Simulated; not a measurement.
Records of electronic-structure calculations.

```xyz
4
Lattice="4.582 0.000 0.000 -2.291 3.968 0.000 0.000 0.000 5.277" Properties=species:S:1:pos:R:3 pbc="T T T" subject="HfGe (model cell, started as layered BN type): from the cell to its phonons" method="DFT PBEsol, scalar-relativistic, plane waves, norm-conserving pseudopotentials" program="unnamed code" settings_of_one_run="cutoff 1061.24 eV, 12×12×6 k-mesh, Methfessel-Paxton occupations, smearing width 0.15 eV" cost="1 run, 13 min in all on 4 threads of Arm Neoverse V1, shared host (the runs of this entry)" notes="The structure was built from a prototype and need not be the compound’s stable phase. With no gap, or one that is small against the smearing, the frequencies hang on the k mesh and the smearing, most of all near Kohn anomalies. Spin-orbit coupling is left out, which can matter for the heavy elements here. The starting cell was built on a prototype and not taken from a measurement, so the phase need not exist. These are harmonic frequencies at zero temperature: anharmonic shifts, linewidths and thermal expansion are left out." space_group_within_0p01_a="P6_3/mmc" volume_per_atom="24.0 Å³" electronic_character="no gap on this mesh" highest_optical_mode_at_the_zone_centre_no_lo_to_term="255 cm⁻¹" lowest_optical_zone_centre_mode="78.2 cm⁻¹" imaginary_modes_at_gamma_the_only_wavevector_solved="none"
Hf    0.000    2.645    1.319
Hf    2.291    1.323    3.958
Ge    2.291    1.323    1.319
Ge    0.000    2.645    3.958
```

[Logs are printed without paths, hosts, clocks, repeated set-up lines and the standing remarks that a program may print on its own settings, such as how far it seeks lower states.]

[Hosts, paths, dates, database ids (printed as entryN), source tags and the programs' standing remarks are cut or masked in the printed files.]
